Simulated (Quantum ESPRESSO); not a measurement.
# Collinear magnetic orders of V2O3 (Karelianite) with Quantum ESPRESSO

Does V2O3 (Karelianite) prefer parallel or opposed moments?

Calculated with Quantum ESPRESSO 7.5; LDA with U = 3.2 eV on V d (ortho-atomic projectors); plane waves with GBRV 1.5 LDA potentials, no spin-orbit coupling.

**1. Starting point**

It takes space group R-3c (No. 167, trigonal). Conventional cell: a = 4.952 Å, b = 4.952 Å, c = 14.002 Å, α = 90.00°, β = 90.00°, γ = 120.00°. Nearest to V lie 6 O at 1.96 to 2.06 Å. Nearest to O lie 4 V at 1.96 to 2.06 Å. Farther neighbours and most contacts between anions are not listed.

As a file:

```cif
data_structure
_symmetry_space_group_name_H-M 'R-3c:H'
_symmetry_Int_Tables_number 167
_cell_length_a 4.9520
_cell_length_b 4.9520
_cell_length_c 14.0020
_cell_angle_alpha 90.000
_cell_angle_beta 90.000
_cell_angle_gamma 120.000
_cell_volume 297.36
loop_
_atom_site_label
_atom_site_type_symbol
_atom_site_symmetry_multiplicity
_atom_site_Wyckoff_symbol
_atom_site_fract_x
_atom_site_fract_y
_atom_site_fract_z
_atom_site_occupancy
V1 V 12 c 0.33333 0.66667 0.01297 1
O1 O 18 e 0.31500 0.00000 0.25000 1
```

The cell comes from the Crystallography Open Database.

**2. Run 1 (ferro ++++)**

The signs are those of the starting moments on the seeded atoms, the atoms that are given a moment.

pw.in

```
&CONTROL
  calculation = 'scf'
  prefix = 'pwscf'
  outdir = './tmp'
  pseudo_dir = './pseudo'
  disk_io = 'nowf'
/
&SYSTEM
  ibrav = 0
  nat = 10
  ntyp = 2
  ecutwfc = 40
  ecutrho = 280
  nbnd = 62
  occupations = 'smearing'
  smearing = 'fd'
  degauss = 0.00367493
  nspin = 2
  starting_magnetization(1) = 0.1538
  starting_magnetization(2) = 0
/
&ELECTRONS
  conv_thr = 2d-08
  electron_maxstep = 150
  mixing_beta = 0.3
/
ATOMIC_SPECIES
V      50.9415 v_lda_v1.4.uspp.F.UPF
O      15.9990 o_lda_v1.2.uspp.F.UPF
CELL_PARAMETERS angstrom
   2.4760000000    1.4295192665    4.6673333333
  -2.4760000000    1.4295192665    4.6673333333
   0.0000000000   -2.8590385330    4.6673333333
ATOMIC_POSITIONS crystal
V       0.3463000000    0.3463000000    0.3463000000
V       0.1537000000    0.1537000000    0.1537000000
V       0.6537000000    0.6537000000    0.6537000000
V       0.8463000000    0.8463000000    0.8463000000
O       0.5650000000    0.9350000000    0.2500000000
O       0.2500000000    0.5650000000    0.9350000000
O       0.9350000000    0.2500000000    0.5650000000
O       0.4350000000    0.0650000000    0.7500000000
O       0.7500000000    0.4350000000    0.0650000000
O       0.0650000000    0.7500000000    0.4350000000
K_POINTS automatic
6 6 6 0 0 0
HUBBARD {ortho-atomic}
U V-3d 3.2000
```

The run is started by

```
$ OMP_NUM_THREADS=1 mpirun -n 4 pw.x -nk 4 -in pw.in > pw.out
```

The log of the run:

```text
Program PWSCF v.7.5 starts

     Message from routine setup:
     using ibrav=0 with symmetry is DISCOURAGED, use correct ibrav instead

     K-points division:     npool     =       4
     Subspace diagonalization in iterative solution of the eigenvalue problem:

     G-vector sticks info
     --------------------
     sticks:   dense  smooth     PW     G-vecs:    dense   smooth      PW
     Sum        1917    1091    339                52895    22817    3895

     Using Slab Decomposition

     bravais-lattice index     =            0
     lattice parameter (alat)  =      10.3432  a.u.
     unit-cell volume          =     668.8940 (a.u.)^3
     number of atoms/cell      =           10
     number of atomic types    =            2
     number of electrons       =        88.00
     number of Kohn-Sham states=           62
     kinetic-energy cutoff     =      40.0000  Ry
     charge density cutoff     =     280.0000  Ry
     scf convergence threshold =      2.0E-08
     mixing beta               =       0.3000
     number of iterations used =            8  plain     mixing
     Exchange-correlation= SLA  PZ   NOGX NOGC
                           (   1   1   0   0   0   0   0)
     Hubbard projectors: ortho-atomic
     Hubbard parameters of DFT+U (Dudarev formulation) in eV:
     U(V-3d) =  3.2000

     Internal variables: lda_plus_u =T, lda_plus_u_kind = 0

     Internal variables: orbital_resolved =F, hub_pot_fix =F, apply_U = F

     celldm(1)=  10.343226  celldm(2)=   0.000000  celldm(3)=   0.000000
     celldm(4)=   0.000000  celldm(5)=   0.000000  celldm(6)=   0.000000

     crystal axes: (cart. coord. in units of alat)
               a(1) = (   0.452370   0.261176   0.852730 )
               a(2) = (  -0.452370   0.261176   0.852730 )
               a(3) = (   0.000000  -0.522352   0.852730 )

     reciprocal axes: (cart. coord. in units 2 pi/alat)
               b(1) = (  1.105291  0.638140  0.390901 )
               b(2) = ( -1.105291  0.638140  0.390901 )
               b(3) = ( -0.000000 -1.276280  0.390901 )

     PseudoPot. # 1 for V  read from file:
     v_lda_v1.4.uspp.F.UPF
     Pseudo is Ultrasoft + core correction, Zval = 13.0
     Generated by new atomic code, or converted to UPF format
     Using radial grid of  853 points,  6 beta functions with:
                l(1) =   0
                l(2) =   0
                l(3) =   1
                l(4) =   1
                l(5) =   2
                l(6) =   2
     Q(r) pseudized with  8 coefficients,  rinner =    1.100   1.100   1.100
                                                       1.100   1.100

     PseudoPot. # 2 for O  read from file:
     o_lda_v1.2.uspp.F.UPF
     Pseudo is Ultrasoft + core correction, Zval =  6.0
     Generated by new atomic code, or converted to UPF format
     Using radial grid of  737 points,  5 beta functions with:
                l(1) =   0
                l(2) =   0
                l(3) =   1
                l(4) =   1
                l(5) =   2
     Q(r) pseudized with  8 coefficients,  rinner =    0.900   0.900   0.900
                                                       0.900   0.900

     atomic species   valence    mass     pseudopotential
     V                13.00    50.94150     V ( 1.00)
     O                 6.00    15.99900     O ( 1.00)

     Starting magnetic structure
     atomic species   magnetization
     V               0.154
     O               0.000

     12 Sym. Ops., with inversion, found ( 6 have fractional translation)

   Cartesian axes

     site n.     atom                  positions (alat units)
         1        V      tau(   1) = (   0.0000000  -0.0000000   0.8859015  )
         2        V      tau(   2) = (  -0.0000000   0.0000000   0.3931939  )
         3        V      tau(   3) = (   0.0000000  -0.0000000   1.6722893  )
         4        V      tau(   4) = (  -0.0000000   0.0000000   2.1649968  )
         5        O      tau(   5) = (  -0.1673768   0.2611758   1.4922779  )
         6        O      tau(   6) = (  -0.1424965  -0.2755404   1.4922779  )
         7        O      tau(   7) = (   0.3098732   0.0143647   1.4922779  )
         8        O      tau(   8) = (   0.1673768  -0.2611758   1.0659128  )
         9        O      tau(   9) = (   0.1424965   0.2755404   1.0659128  )
        10        O      tau(  10) = (  -0.3098732  -0.0143647   1.0659128  )

     number of k points=    32  Fermi-Dirac smearing, width (Ry)=  0.0037
                       cart. coord. in units 2pi/alat
        k(    1) = (   0.0000000   0.0000000   0.0000000), wk =   0.0046296
        k(    2) = (  -0.0000000  -0.2127133   0.0651502), wk =   0.0277778
        k(    3) = (  -0.0000000  -0.4254266   0.1303004), wk =   0.0277778
        k(    4) = (   0.0000000   0.6381399  -0.1954506), wk =   0.0138889
        k(    5) = (  -0.1842151  -0.1063566   0.1303004), wk =   0.0277778
        [... 27 further k-points ...]

     Dense  grid:    52895 G-vectors     FFT dimensions: (  60,  60,  60)

     Smooth grid:    22817 G-vectors     FFT dimensions: (  48,  48,  48)

     Check: negative core charge=   -0.000004
     Generating pointlists ...
     new r_m :   0.1479 (alat units)  1.5302 (a.u.) for type    1
     new r_m :   0.1479 (alat units)  1.5302 (a.u.) for type    2

     Initial potential from superposition of free atoms

     starting charge      87.9959, renormalised to      88.0000

     negative rho (up, down):  3.688E-05 2.385E-05

     STARTING HUBBARD OCCUPATIONS:

     =================== HUBBARD OCCUPATIONS ===================
     ------------------------ ATOM    1 ------------------------
     Tr[ns(  1)] (up, down, total) =   3.00000  0.00000  3.00000
     Atomic magnetic moment for atom   1 =   3.00000
     [... lines left out ...]
     ------------------------ ATOM    2 ------------------------
     Tr[ns(  2)] (up, down, total) =   3.00000  0.00000  3.00000
     Atomic magnetic moment for atom   2 =   3.00000
     [... lines left out ...]
     ------------------------ ATOM    3 ------------------------
     Tr[ns(  3)] (up, down, total) =   3.00000  0.00000  3.00000
     Atomic magnetic moment for atom   3 =   3.00000
     [... lines left out ...]
     ------------------------ ATOM    4 ------------------------
     Tr[ns(  4)] (up, down, total) =   3.00000  0.00000  3.00000
     Atomic magnetic moment for atom   4 =   3.00000
     [... lines left out ...]
     Number of occupied Hubbard levels =   12.0000

     Atomic wfc used for Hubbard projectors are orthogonalized

     Starting wfcs are   64 randomized atomic wfcs

     Self-consistent Calculation

     iteration #  1     ecut=    40.00 Ry     beta= 0.30
     Davidson diagonalization with overlap
     ethr =  1.00E-02,  avg # of iterations =  3.9

     =================== HUBBARD OCCUPATIONS ===================
     ------------------------ ATOM    1 ------------------------
     Tr[ns(  1)] (up, down, total) =   2.46354  0.39910  2.86264
     Atomic magnetic moment for atom   1 =   2.06444
     [... lines left out ...]
     ------------------------ ATOM    2 ------------------------
     Tr[ns(  2)] (up, down, total) =   2.46354  0.39910  2.86264
     Atomic magnetic moment for atom   2 =   2.06444
     [... lines left out ...]
     ------------------------ ATOM    3 ------------------------
     Tr[ns(  3)] (up, down, total) =   2.46354  0.39910  2.86264
     Atomic magnetic moment for atom   3 =   2.06444
     [... lines left out ...]
     ------------------------ ATOM    4 ------------------------
     Tr[ns(  4)] (up, down, total) =   2.46354  0.39910  2.86264
     Atomic magnetic moment for atom   4 =   2.06444
     [... lines left out ...]
     Number of occupied Hubbard levels =   11.4506

     negative rho (up, down):  0.000E+00 2.199E-03

     total energy              =    -773.47927092 Ry
     estimated scf accuracy    <       2.80789438 Ry

     total magnetization       =     8.00 Bohr mag/cell
     absolute magnetization    =     8.46 Bohr mag/cell

     iteration #  2     ecut=    40.00 Ry     beta= 0.30
     Davidson diagonalization with overlap
     ethr =  3.19E-03,  avg # of iterations =  2.1

     negative rho (up, down):  0.000E+00 3.335E-03

     total energy              =    -774.07282921 Ry
     estimated scf accuracy    <       0.22810410 Ry

     total magnetization       =     8.00 Bohr mag/cell
     absolute magnetization    =     8.85 Bohr mag/cell

     iteration #  3     ecut=    40.00 Ry     beta= 0.30
     Davidson diagonalization with overlap
     ethr =  2.59E-04,  avg # of iterations =  2.0

     negative rho (up, down):  0.000E+00 5.497E-03

     total energy              =    -774.11115694 Ry
     estimated scf accuracy    <       0.08570527 Ry

     total magnetization       =     8.00 Bohr mag/cell
     absolute magnetization    =     8.70 Bohr mag/cell

     [... further iterations left out ...]

     iteration # 10     ecut=    40.00 Ry     beta= 0.30
     Davidson diagonalization with overlap
     ethr =  2.53E-08,  avg # of iterations =  1.0

     negative rho (up, down):  0.000E+00 6.834E-03

     total energy              =    -774.14324274 Ry
     estimated scf accuracy    <       0.00000768 Ry

     total magnetization       =     8.00 Bohr mag/cell
     absolute magnetization    =     8.48 Bohr mag/cell

     iteration # 11     ecut=    40.00 Ry     beta= 0.30
     Davidson diagonalization with overlap
     ethr =  8.72E-09,  avg # of iterations =  1.2

     negative rho (up, down):  0.000E+00 6.834E-03

     total energy              =    -774.14324378 Ry
     estimated scf accuracy    <       0.00000158 Ry

     total magnetization       =     8.00 Bohr mag/cell
     absolute magnetization    =     8.48 Bohr mag/cell

     iteration # 12     ecut=    40.00 Ry     beta= 0.30
     Davidson diagonalization with overlap
     ethr =  1.80E-09,  avg # of iterations =  1.5

     negative rho (up, down):  0.000E+00 6.834E-03

     total energy              =    -774.14324527 Ry
     estimated scf accuracy    <       0.00000011 Ry

     total magnetization       =     8.00 Bohr mag/cell
     absolute magnetization    =     8.48 Bohr mag/cell

     iteration # 13     ecut=    40.00 Ry     beta= 0.30
     Davidson diagonalization with overlap
     ethr =  1.25E-10,  avg # of iterations =  1.7

     negative rho (up, down):  0.000E+00 6.834E-03

     Magnetic moment per site  (integrated on atomic sphere of radius R)
     atom   1 (R=0.148)  charge=  9.7290  magn=  1.5445
     atom   2 (R=0.148)  charge=  9.7290  magn=  1.5445
     atom   3 (R=0.148)  charge=  9.7290  magn=  1.5445
     atom   4 (R=0.148)  charge=  9.7290  magn=  1.5445
     atom   5 (R=0.148)  charge=  5.4576  magn= -0.0306
     atom   6 (R=0.148)  charge=  5.4576  magn= -0.0306
     atom   7 (R=0.148)  charge=  5.4576  magn= -0.0306
     atom   8 (R=0.148)  charge=  5.4576  magn= -0.0306
     atom   9 (R=0.148)  charge=  5.4576  magn= -0.0306
     atom  10 (R=0.148)  charge=  5.4576  magn= -0.0306

     End of self-consistent calculation

     =================== HUBBARD OCCUPATIONS ===================
     ------------------------ ATOM    1 ------------------------
     Tr[ns(  1)] (up, down, total) =   2.70225  0.66412  3.36637
     Atomic magnetic moment for atom   1 =   2.03813
     [... lines left out ...]
     ------------------------ ATOM    2 ------------------------
     Tr[ns(  2)] (up, down, total) =   2.70225  0.66412  3.36637
     Atomic magnetic moment for atom   2 =   2.03813
     [... lines left out ...]
     ------------------------ ATOM    3 ------------------------
     Tr[ns(  3)] (up, down, total) =   2.70225  0.66412  3.36637
     Atomic magnetic moment for atom   3 =   2.03813
     [... lines left out ...]
     ------------------------ ATOM    4 ------------------------
     Tr[ns(  4)] (up, down, total) =   2.70225  0.66412  3.36637
     Atomic magnetic moment for atom   4 =   2.03813
     [... lines left out ...]
     Number of occupied Hubbard levels =   13.4655

     [... lines left out ...]
     the Fermi energy is    12.4934 ev

!    total energy              =    -774.14324532 Ry
     estimated scf accuracy    <       0.00000001 Ry
     smearing contrib. (-TS)   =      -0.00055142 Ry
     internal energy E=F+TS    =    -774.14269390 Ry

     The total energy is F=E-TS. E is the sum of the following terms:
     one-electron contribution =    -274.98341001 Ry
     hartree contribution      =     183.48694655 Ry
     xc contribution           =    -121.23657698 Ry
     ewald contribution        =    -561.98757545 Ry
     Hubbard energy            =       0.57792199 Ry

     total magnetization       =     8.00 Bohr mag/cell
     absolute magnetization    =     8.48 Bohr mag/cell

     convergence has been achieved in  13 iterations

=------------------------------------------------------------------------------=
   JOB DONE.
=------------------------------------------------------------------------------=
```

Run time: 79 s. Hardware: 4 MPI ranks of Intel Xeon Platinum 8488C (Sapphire Rapids), shared host; peak memory 0.76 GiB.

Spin moment in the atom's sphere by atom:

```csv
atom,spin moment in the atom's sphere (μB)
V1,1.54
V2,1.54
V3,1.54
V4,1.54
O5,-0.03
O6,-0.03
O7,-0.03
O8,-0.03
O9,-0.03
O10,-0.03
```

Read from the output:

```yaml
smearing_term_ts: 0.007502 eV
magnetization: 8 μB
absolute_magnetization: 8.48 μB
final_state: ferromagnetic
```

(Continued in part 2 of 2.)

[Logs and program files are shortened in this print: banners, set-up blocks, solver, clock and traceback lines can be left out without a mark of their own.]

[Logs are printed without paths, hosts, clocks, repeated set-up lines and the standing remarks that a program may print on its own settings, such as how far it seeks lower states.]

[Hosts, paths, dates, database ids (printed as entryN), source tags and the programs' standing remarks are cut or masked in the printed files.]

[Where a cell is said to come from a database of computed structures, the database is the Materials Project.]
